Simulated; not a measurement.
# Br on Au(110), hollow start, 2x2 cell: work function, bands and core levels, part 2 of 4

What would XPS and UPS show for Br on Au(110), hollow start, 2x2 cell? Spin–orbit coupling is left out of the bands throughout.

DFT, PBE, plane-wave PAW, scalar-relativistic; PAW set soft_1 (the session's first sound run).

So far, work function, upper face (eV): step 2 (the clean face) 4.98; step 3 (relaxing the atoms) 5.46.

**4. Layer-resolved bands, DOS and potential**

This is the main run. States are solved along the surface zone's path and weighed by where they lie along the normal, since photoemission sees the top layers. The cell holds 4 small cells, so the bands are unfolded.

Input file input.yaml:

```yaml
crystal:
  lattice:
    - [8.32, 0.0, 0.0]
    - [0.0, 5.8831284195, 0.0]
    - [0.0, 0.0, 22.6331284195]
  atoms:
    - { symbol: Br, position: [0.5017771828, 0.25, 0.6837717725] }
    - { symbol: Au, position: [8.52484e-05, -0.0010275786, 0.586521255] }
    - { symbol: Au, position: [0.5000348925, -0.008118398, 0.5905476777] }
    - { symbol: Au, position: [8.52484e-05, 0.5010275786, 0.586521255] }
    - { symbol: Au, position: [0.5000348925, 0.508118398, 0.5905476777] }
    - { symbol: Au, position: [0.2496602334, 0.25, 0.5287681754] }
    - { symbol: Au, position: [0.7504735825, 0.25, 0.5287323878] }
    - { symbol: Au, position: [0.2531633506, 0.75, 0.529461366] }
    - { symbol: Au, position: [0.7470447099, 0.75, 0.5294241463] }
    - { symbol: Au, position: [0.0, 0.0, 0.461339856] }
    - { symbol: Au, position: [0.5, 0.0, 0.461339856] }
    - { symbol: Au, position: [0.0, 0.5, 0.461339856] }
    - { symbol: Au, position: [0.5, 0.5, 0.461339856] }
    - { symbol: Au, position: [0.25, 0.25, 0.396356259] }
    - { symbol: Au, position: [0.75, 0.25, 0.396356259] }
    - { symbol: Au, position: [0.25, 0.75, 0.396356259] }
    - { symbol: Au, position: [0.75, 0.75, 0.396356259] }
    - { symbol: Au, position: [0.0, 0.0, 0.331372661] }
    - { symbol: Au, position: [0.5, 0.0, 0.331372661] }
    - { symbol: Au, position: [0.0, 0.5, 0.331372661] }
    - { symbol: Au, position: [0.5, 0.5, 0.331372661] }
kpoints:
  mp_grid: { grid: [6, 6, 1] }
scf:
  occupations: { method: fermi_dirac, width: 0.05 }
  n_extra_bands: 29
hamiltonian:
  xc: pbe
  pseudopotentials: { kind: paw, paw: { folder: soft_1 } }
output:
  forces: true
  write_potential: true
  volumetric_format: []
  dos:
    projected:
      site_lists:
        adsorbate: [0]
        layer_1: [1, 2, 3, 4]
        layer_2: [5, 6, 7, 8]
        layer_3: [9, 10, 11, 12]
        other_layers: [13, 14, 15, 16, 17, 18, 19, 20]
    de: 0.05
    e_range: [-30, 12]
    method: { smearing: { sigma: 0.15, scheme: gaussian } }
  eigenstates:
    kpoints:
      - [0.0, 0.0, 0.0]
      - [-0.125, 0.0, 0.0]
      - [-0.25, 0.0, 0.0]
      - [-0.375, 0.0, 0.0]
      - [0.5, 0.0, 0.0]
      - [0.375, 0.0, 0.0]
      # [... 9 more points ...]
      - [0.0, -0.2, 0.0]
      - [0.0, -0.1, 0.0]
    e_range: [-8.0, 4.0]
    unfold:
      supercell_matrix: [[2, 0, 0], [0, 2, 0], [0, 0, 1]]
      layers:
        axis: 3
        edges: [0.154641, 0.441184, 0.441284, 0.559903, 0.560003, 0.860502]
efield:
  axis: 3
  dipole_correction: true
```

Command:

```sh
$ dft run input.yaml --threads 8 --pin off --max-ram 40960MiB --backend cuda --events-out ev --progress --plain --runs-dir out
```

Numbers of over 12 decimals in the logs are rounded to 6 here.

The program printed:

```text
[...]
Crystal: 21 atoms, lattice volume = 1107.838 Å³
Basis set: ecut = 420 eV, 21583 PW (Γ), exchange–correlation on 120×80×320 points (8 copies of the dense FFT grid, shifted against one another)
Bands: 223, of which v1, the nominal top of the filled ones, is band 194 counted from 1 (193 counted from 0)
Symmetry: 2 space group operations
[...]
k-points: 16 of 36 (time reversal used)
[...]
SCF iter   1: F=—  HF=-265807.578270 eV  |F-HF|=—  |Δ(HF+E_count)|=         —  Δρ=3.54e-2  dr2=1.87e1  ethr=3.10e-3  p=0.000 e·Å  D=9.08e-7 V/Å  ΔV_dip=-0.00 eV  dr2_dipole=1.60e-1  V_vac-E_F(+/−)=4.38/4.38 eV  ⟨swp⟩=6.5  Hψ=14017  notcnv=0  defer=68
[...]
SCF iter   6: F=—  HF=-265802.740644 eV  |F-HF|=—  |Δ(HF+E_count)|=   6.21e-3  Δρ=1.05e-4  dr2=1.80e-4  ethr=3.12e-7  p=-0.129 e·Å  D=-2.12e-2 V/Å  ΔV_dip=0.48 eV  dr2_dipole=1.00e-5  V_vac-E_F(+/−)=5.48/5.00 eV  ⟨swp⟩=2.8  Hψ=6769  notcnv=0  defer=290
[...]
SCF iter   8: F=—  HF=-265802.735214 eV  |F-HF|=—  |Δ(HF+E_count)|=   6.99e-3  Δρ=1.08e-5  dr2=1.09e-6  ethr=4.94e-9  p=-0.128 e·Å  D=-2.09e-2 V/Å  ΔV_dip=0.47 eV  dr2_dipole=4.27e-8  V_vac-E_F(+/−)=5.48/5.01 eV  ⟨swp⟩=2.1  Hψ=5542  notcnv=0  defer=290
[...]
SCF 1 converged in 10 iterations: F = -265802.735216 eV  dr2 = 1.98e-8
[...]
SCF converged after 10 iterations
[...]
```

Elapsed: 7.3 s, on 1 × NVIDIA GB200 with 8 threads of Arm Neoverse V2, shared host; peak memory 4 GiB.

The column dr2 measures how far the density is from self-consistency, as an energy; F and HF (Harris–Foulkes) agree once it is small.

This step gave:

| Property | Result |
| --- | --- |
| free energy | -265802.7352 eV |
| energy at zero smearing | -265802.7034 eV |
| smearing term TS | 0.06353 eV |
| Fermi energy | 2.862 eV |
| share of occupied states in no projected shell | 0.0108 of the occupied states in the window |
| DOS at the Fermi level | 7.688 states/eV/cell |
| work function, upper face | 5.479 eV |
| work function, lower face | 5.007 eV |

A(k,E), total over k along the path and E. Zero: Fermi level.

Ten even steps from '_' (0.1 eV⁻¹) to '@' (8.6 eV⁻¹), each cell a mean:
```
__________..______....________....________..____..==++..______..__________
________________....__________..________________::........______..________
____..__..____..________________........____..::..____....__..____________
__..________..____________________..______..::__________....__..__..______
__..__..__....__________________......::::..______....__......____..::..__
::________..________________________::::....::::::::::::__......______::::
__..::__..________________________..------::....________::__........______
__........________________..______::____________________..::............__
::....::....................____::::........................::::::::..::::
======------------------------==**++++================--::::::::------====
@@@@%%##**************++++**##@@%%%%%%%%%%##**********####++----==++##@@@@
++++**####**********##%%%%%%##%%##############**++++==++**%%##**********++
**####################****##%%**++==========++====++++++++**######%%####**
********##%%%%######****####====----::----++******========++**%%%%##******
%%%%@@@@%%%%##########****======--============****######%%@@@@%%%%%%%%%%%%
++++++++++**************++++++++++++====++++++++**############@@%%**++++++
----::::....::::----==********++++++++++==----====++******##**========----
::::::------------------====++++==============++==--::::::::::==--::::::::
::::------------::::::::..::::--++++++++++**++==--::::::--------====--::::
==--::::..................__..::..........______..........________..--====
......____..........________..__________________________________________..
______..________________....______________________________________________
```
Columns: k along the path (Å⁻¹) from 0 to 3.65 (not evenly spaced); rows upwards: E (eV) from -7.7 to 3.18.

A(k,E), top over k along the path and E. Zero: Fermi level.

Ten even steps from '0' (0.02 eV⁻¹) to '9' (2.08 eV⁻¹), each cell a mean:
```
0001010001100011100001000331100101000
1000000010000100000010002111100010001
0010100100001000011100121001111000000
0011101000000000010001200000110101000
0101111101100000111222000110111001210
2001010010000001002211112222011200022
0120100000000010012211100000211121000
1212110000111100120001000000121111211
3222222222111111232222222232112222223
4444444444443334644444444444433344454
9987776666555578777776666666754445799
5566665666677777667777766555686656655
7787766655566675443344444555568778777
6666788777766744333334555444445997776
6666666777666554444443445566677666666
3334444445566566655455666666777764333
2221111222345555566654444555443333222
1122233222222222222222222111111222221
3333221111111111222222211111111112333
1111111001110000000000000000000000111
0000001111000000000000000000000000000
0000000000000000000000000000000000000
```
Columns: k along the path (Å⁻¹) from 0 to 3.65 (not evenly spaced); rows upwards: E (eV) from -7.7 to 3.18.

A(k,E), middle over k along the path and E. Zero: Fermi level.

Values in eV⁻¹, 12 rows by 16 columns, each cell a mean:
```
0.10 0.15 0.19 0.31 0.31 0.06 0.34 0.13 0.13 0.21 0.49 1.04 0.25 0.19 0.16 0.11
0.14 0.26 0.17 0.20 0.09 0.14 0.12 0.38 0.25 0.33 0.31 0.17 0.35 0.22 0.25 0.10
0.23 0.22 0.34 0.20 0.17 0.08 0.10 0.46 0.48 0.37 0.42 0.49 0.34 0.30 0.29 0.32
0.31 0.29 0.22 0.10 0.10 0.14 0.21 0.40 0.95 0.80 0.46 0.32 0.49 0.43 0.33 0.24
0.44 0.43 0.34 0.33 0.31 0.30 0.29 0.61 0.41 0.34 0.28 0.27 0.45 0.66 0.60 0.49
1.96 1.49 1.32 1.34 1.31 1.37 2.00 2.35 2.18 1.79 1.73 1.78 1.26 0.87 1.19 1.88
1.77 2.16 2.09 1.94 2.09 2.16 2.23 1.67 1.62 1.65 1.45 1.40 1.83 1.67 1.92 1.80
2.26 2.39 2.37 2.37 2.09 1.95 1.34 0.92 1.08 1.73 1.91 1.69 1.75 2.29 2.13 2.14
2.34 1.95 1.97 2.08 2.18 1.71 1.54 1.53 1.41 1.26 1.72 2.27 2.58 2.73 2.65 2.50
0.71 0.97 1.12 1.14 1.39 2.10 2.01 1.90 1.89 1.97 1.69 1.38 1.38 1.75 1.15 0.69
1.44 1.08 0.92 0.85 0.74 0.55 0.99 1.31 1.30 1.12 1.06 1.06 0.92 0.70 1.33 1.62
0.44 0.53 0.21 0.23 0.15 0.42 0.26 0.11 0.11 0.10 0.09 0.10 0.09 0.08 0.12 0.26
```
Columns: k along the path (Å⁻¹) from 0 to 3.65 (not evenly spaced); rows upwards: E (eV) from -7.7 to 3.18.

A(k,E), bottom over k along the path and E. Zero: Fermi level.

Ten even steps from '0' (0.05 eV⁻¹) to '9' (3.95 eV⁻¹), each cell a mean:
```
0000010001100011100000001451000100000
0000000011000000000000002212100010000
0010100100000000111100121001100001000
0111101000000000011011200000110111100
1101111000100000111222000110111001211
2000010000000001002211122212011100022
0120100000000000012222100000201111000
0111100000000100020000000000121111100
1111111111111000210000000000012212111
4443333333332334544433444443211222344
9987766676665679888887666667853345899
5567766767788888777777765545587666655
7776666666666786544444544555558887777
6666787776666744322235555444445777666
7788776667655444344443456777899877777
4444445555665555544455566777656765444
2222112223455544455433333455565334332
3333443333323344344444443322112332333
2222222222111223444444322111222233222
3321111111111001001000000111000001233
0110011111000010000000000000000000000
0001000000000000000000000000000000000
```
Columns: k along the path (Å⁻¹) from 0 to 3.65 (not evenly spaced); rows upwards: E (eV) from -7.7 to 3.18.

Peaks of A(k,E) at the labelled points: for each region the eleven nearest the zero at most, each over 6 % of that point's highest, less those above the energy where the solved bands run out; weight and spread sum the levels within three half widths or 0.3 eV, so near peaks share levels. Peaks of the spectral function, the first 40 of 166 rows:

```tsv
point	weight on	E (eV)	A (1/eV)	weight near the peak	rms spread of levels (eV)
X	total	-4.8	4.188	3.099	0.248
X	total	-4.1	8.605	6.159	0.175
X	total	-3.48	6.089	5.846	0.247
X	total	-3.2	7.438	5.924	0.251
X	total	-2.76	5.819	5.01	0.277
X	total	-1.88	11.15	7.755	0.173
X	total	-0.92	2.677	1.078	0.062
X	total	0.42	2.748	1.729	0.139
X	total	1.26	1.045	0.36	0
X	total	1.84	0.694	0.235	0
X	total	2.54	0.892	0.37	0.018
X	top	-4.92	0.621	0.332	0.161
X	top	-4.1	1.256	0.987	0.2
X	top	-3.8	1.379	1.139	0.236
X	top	-3.22	2.01	1.482	0.235
X	top	-2.74	1.273	1.232	0.297
X	top	-2.46	1.189	1.091	0.288
X	top	-1.92	2.689	1.813	0.166
X	top	-0.92	0.888	0.422	0.084
X	top	0.42	0.809	0.483	0.133
X	top	1.84	0.223	0.081	0
X	top	2.54	0.409	0.179	0.024
X	middle	-6.6	3.032	1.675	0.093
X	middle	-6.04	0.904	0.605	0.252
X	middle	-4.8	2.017	1.619	0.253
X	middle	-4.1	3.919	2.865	0.16
X	middle	-3.48	1.884	1.538	0.233
X	middle	-3.2	2.129	1.674	0.25
X	middle	-2.78	1.71	1.361	0.256
X	middle	-1.9	3.179	2.396	0.188
X	middle	-0.92	0.763	0.294	0.052
X	middle	0.42	0.704	0.41	0.133
X	bottom	-5.64	1.848	0.912	0.13
X	bottom	-4.8	1.572	1.051	0.237
X	bottom	-4.08	3.429	2.607	0.216
X	bottom	-3.48	2.867	2.685	0.245
X	bottom	-3.18	3.307	2.467	0.231
X	bottom	-2.76	2.845	2.305	0.259
X	bottom	-1.88	5.338	3.542	0.164
X	bottom	-0.92	1.025	0.361	0.005
```

The DOS has structure finer than the step of the table below, so its rows give means over 0.5 eV, whole bins alone (the curve runs from -16.7 to 5.53 eV). Peaks (eV: height): total -4.58: 53.6, -3.77: 58.8, -2.08: 58.8, 5.22: 13.1; Au 5d -4.58: 49.4, -3.77: 54.5, -2.17: 56.4; Au 6s -6.17: 6.13, 0.12: 4.23, 1.12: 4.48, 1.62: 4.93; Br 4p -4.58: 1.15, -2.48: 1.15, -1.48: 2.96; Au 6p* 4.03: 5.99, 5.22: 11.5.

* holds the states left over by the projection beside any projected weight of its own. The DOS by E, zero at the Fermi level; means over each step; values in states/eV/cell:

```tsv
E (eV)	total	Au 5d	Au 6s	Br 4p	Au 6p*	Br 4s
-15.5	0	0	0	0	0	1.6e-5
-15.0	1.39	0.0320	0.0547	0.00351	8.5e-4	1.30
-14.5	2.61	0.0600	0.102	0.00657	0.00160	2.43
-14.0	3.0e-4	0	1.2e-5	0	0	2.8e-4
-13.5	0	0	0	0	0	0
-13.0	0	0	0	0	0	0
-12.5	0	0	0	0	0	0
-12.0	0	0	0	0	0	0
-11.5	0	0	0	0	0	0
-11.0	0	0	0	0	0	0
-10.5	0	0	0	0	0	0
-10.0	0	0	0	0	0	0
-9.5	0	0	0	0	0	0
-9.0	0.00458	0	0.00446	7.5e-6	4.1e-5	1.2e-5
-8.5	0.896	0.0138	0.870	0.00151	0.00887	0.00213
-8.0	1.86	0.0566	1.77	0.00348	0.0221	0.00367
-7.5	1.95	0.139	1.77	0.00423	0.0269	0.00291
-7.0	3.37	0.595	2.70	0.0187	0.0517	0.00820
-6.5	9.61	4.31	5.11	0.0602	0.113	0.0164
-6.0	23.1	17.5	5.17	0.183	0.167	0.0305
-5.5	32.5	28.1	3.81	0.253	0.270	0.0247
-5.0	32.6	29.3	2.46	0.504	0.324	0.0283
-4.5	49.5	45.9	2.10	1.03	0.479	0.0290
-4.0	51.2	47.7	1.85	0.980	0.627	0.0130
-3.5	48.1	44.5	1.89	0.997	0.681	0.00540
-3.0	47.6	44.8	1.48	0.837	0.428	0.00179
-2.5	51.8	48.8	1.52	1.02	0.403	0.00265
-2.0	55.7	53.0	1.45	0.941	0.308	0.00101
-1.5	22.4	18.0	1.76	2.39	0.233	0.00104
-1.0	8.65	4.49	2.81	0.972	0.384	0.00386
-0.5	6.17	2.30	2.96	0.381	0.523	0.00711
0.0	6.97	2.10	3.61	0.267	0.988	0.00694
0.5	6.43	1.46	3.27	0.189	1.51	0.00530
1.0	7.40	1.22	4.14	0.119	1.91	0.00639
1.5	7.36	0.994	4.11	0.124	2.13	0.00811
2.0	6.89	0.654	3.02	0.114	3.10	0.00818
2.5	6.31	0.485	2.70	0.103	3.02	0.00974
3.0	7.62	0.535	3.35	0.105	3.62	0.00759
3.5	7.60	0.439	3.24	0.0700	3.84	0.00766
4.0	7.84	0.302	2.26	0.0682	5.20	0.00614
4.5	6.67	0.189	1.21	0.0452	5.22	0.00519
5.0	10.8	0.219	1.54	0.0488	8.95	0.00161
```

This run's widths, added to any smearing of the DOS itself: Gaussian 0.6 eV, Lorentzian 0.05 eV plus 0.08 an eV of depth. The intensity by binding energy, zero at the Fermi level; values in % of the maximum within 13 eV:

```tsv
binding energy (eV)	21.2 eV	150 eV	1486.7 eV	2150 eV	5414.7 eV
-1	1.22	1.21	1.17	1.17	1.19
0	5.74	5.50	4.92	4.93	5.38
1	24.3	21.1	18.4	18.2	18.6
2	95.5	94.5	93.9	93.9	93.8
3	89.8	90.1	89.7	89.7	89.8
4	91.1	91.7	90.7	90.6	90.7
5	63.2	64.7	63.7	63.7	64.1
6	32.4	34.4	34.0	34.1	35.1
7	6.95	8.01	7.57	7.64	8.45
8	2.25	2.80	2.56	2.60	3.03
9	1.14	1.36	1.24	1.25	1.37
10	0.713	0.880	0.767	0.768	0.813
11	0.499	0.719	0.558	0.558	0.592
12	-	0.751	0.464	0.462	0.504
13	-	1.18	0.500	0.493	0.575
14	-	3.64	1.03	1.00	1.29
15	-	5.66	1.47	1.42	1.89
16	-	1.60	0.496	0.484	0.608
```

Maxima picked by a test of local sharpness, so broad peaks and shoulders can be missing; peaks within 0.45 eV of a curve's cut are left out. Valence peaks, by row:

```tsv
photon energy (eV)	binding energy (eV)	height (% of the maximum within 13 eV)	main shell	its share (%)
21.2	3.8	92.56	Au 5d	92.39
21.2	2.25	100	Au 5d	92.48
150	14.7	6.426	Br 4s	95.4
150	3.8	93.17	Au 5d	96.18
150	2.25	100	Au 5d	96.48
1487	3.8	92.21	Au 5d	98.31
1487	2.25	100	Au 5d	98.52
2150	3.8	92.15	Au 5d	98.45
2150	2.25	100	Au 5d	98.67
5415	3.8	92.2	Au 5d	97.98
5415	2.25	100	Au 5d	98.42
```

The planar mean, electrostatic potential oscillates, so the rows of the table below give means over windows of 1.56 Å about each position, cut where the curve ends. Its maxima inside the range that stand out by 2 % of the span (Å: eV): 8.2: -6.18, 9.8: -6.55, 11.2: -5.62, 12.9: -8.06, 14.7: 3.46. Its minima: 7.6: -7.94, 9.1: -8.57, 10.5: -8.63, 12.0: -8.79, 13.2: -8.38, 15.4: 2.18.

From the Fermi level. Table of planar mean, electrostatic potential by z; means over each step:

z (Å), planar mean, electrostatic potential (eV) and a bar from the least value:
```
     0.78       5.12 #############################
     2.34       5.01 #############################
     3.90       5.00 #############################
     5.46       4.74 ############################
     7.02      -3.24 ##########
     8.58      -7.41 
    10.14      -7.54 
    11.70      -7.43 
    13.26      -6.92 #
    14.82       2.41 #######################
    16.38       4.38 ###########################
    17.94       5.47 ##############################
    19.50       5.48 ##############################
    21.06       5.48 ##############################
```

Shapes are the site's partial DOS without matrix elements, which overweights lines from ligand s bands. Intensity against emission energy less the core level's binding energy, zero at the Fermi level; read off at these points; values in % of the unpolarised maximum:

```tsv
emission energy less the core level's binding energy (eV)	Br K-beta valence	Br K-beta valence, E along x	Br K-beta valence, E along y	Br K-beta valence, E along z	Br L3-N1	Au L-beta5
-16.0	1.87	1.71	1.79	2.09	44.0	6.10
-15.0	2.22	1.99	2.11	2.55	93.7	7.19
-14.0	2.62	2.35	2.51	2.98	73.3	8.58
-13.0	3.12	2.80	3.06	3.50	31.3	10.4
-12.0	3.85	3.41	3.80	4.32	15.2	12.9
-11.0	4.90	4.24	4.85	5.60	8.79	16.3
-10.0	6.50	5.41	6.42	7.66	5.77	21.1
-9.0	9.09	7.15	8.92	11.2	4.27	28.2
-8.0	13.6	9.91	13.2	17.6	3.71	38.4
-7.0	21.9	14.6	21.2	30.0	3.99	52.6
-6.0	36.9	23.5	36.5	50.5	4.94	70.1
-5.0	58.9	40.3	63.2	73.1	5.01	87.0
-4.3	74.2	59.2	83.3	80.0	4.19	95.7
-4.0	79.4	69.5	89.2	79.5	3.61	98.1
-3.3	88.5	97.3	94.2	73.8	2.42	99.9
-3.0	91.6	110	94.0	71.1	2.08	98.9
-2.0	99.8	140	92.2	66.9	1.47	88.3
-1.9	100.0	141	91.9	66.6	1.44	86.7
-1.8	99.8	142	91.3	66.3	1.41	85.1
-1.0	85.3	118	78.0	59.5	1.44	70.1
0.0	50.0	63.5	46.0	40.0	1.21	51.6
1.0	26.6	33.0	24.6	21.7	0.732	37.1
```

Sums over each group's atoms; left-over states aren't shared out by site. Site centres, by row:

```tsv
group	element	shell	occupied states	centre of occupied part (eV)	centre up to the window's top (eV)
adsorbate	Br	4s	1.96	-14.24	-13.95
adsorbate	Br	4p	5.366	-2.744	-2.294
layer 1	Au	6s	4.235	-4.247	-1.288
layer 1	Au	5d	39.06	-3.367	-3.268
layer 2	Au	6s	4.291	-4.89	-1.864
layer 2	Au	5d	39.03	-3.731	-3.62
layer 3	Au	6s	4.228	-5.155	-1.97
layer 3	Au	5d	39.03	-3.831	-3.721
other layers	Au	6s	8.866	-4.16	-1.563
other layers	Au	5d	78.24	-3.432	-3.338
```

Window up to 5.5 eV. Shell moments, by row:

```tsv
element	shell	occupied states an atom	centre of occupied part (eV)	rms width of occupied part (eV)	centre up to the window's top (eV)	rms width up to the window's top (eV)
Br	4s	1.96	-14.24	2.102	-13.95	3.04
Br	4p	5.366	-2.744	1.517	-2.294	2.059
Au	6s	1.081	-4.516	2.499	-1.646	3.976
Au	6p*	0.1361	-3.061	1.884	2.976	2.593
Au	5d	9.768	-3.558	1.347	-3.457	1.529
```

Recipe: projected DOS times atomic cross section and asymmetry factor (linear light, 30° from the polarisation), occupied states only, Fermi edge at 300 K, a Lorentzian width of 0.05 eV growing by 0.08 eV per eV of binding energy, and a resolution of 0.6 eV. Each atom is damped by exp[−depth/(λ cos θ)], θ = 0° from the normal, λ from the universal curve. Curves are cut 10 eV under the photon energy, above any shell that the free atom's threshold puts out of reach, or at the lower edge of the window: 11.2 eV at 21.2 eV, 16.7 eV at 150 eV, 16.7 eV at 1486.7 eV, 16.7 eV at 2150 eV and 16.7 eV at 5414.7 eV. A star in tables and legends marks shells that hold the states left over by the projection (1.1 % of the filled ones), a stand-in for orbitals that the files don't project on. Matrix elements of the solid and inelastic losses aren't modelled, nor non-dipole terms, which matter above 3 keV.

How the area divides among the shells (%):

```tsv
shell	21.2 eV	150 eV	1486.7 eV	2150 eV	5414.7 eV
Br 4s	0.0	3.2	0.8	0.7	1.0
Br 4p	9.4	3.6	1.3	1.1	0.7
Au 6s	0.4	2.0	1.4	1.6	3.1
Au 5d	90.1	91.2	96.4	96.5	95.0
```

[end of part 2 of 4]

[Logs are printed without paths, hosts, clocks, repeated set-up lines and the standing remarks that a program may print on its own settings, such as how far it seeks lower states.]

[Hosts, paths, dates, database ids (printed as entryN), source tags and the programs' standing remarks are cut or masked in the printed files.]

[Maps of the electrostatic potential energy from the program leave out the sawtooth potential of an applied field or a dipole correction, so their vacuum need not be flat; work functions include it.]
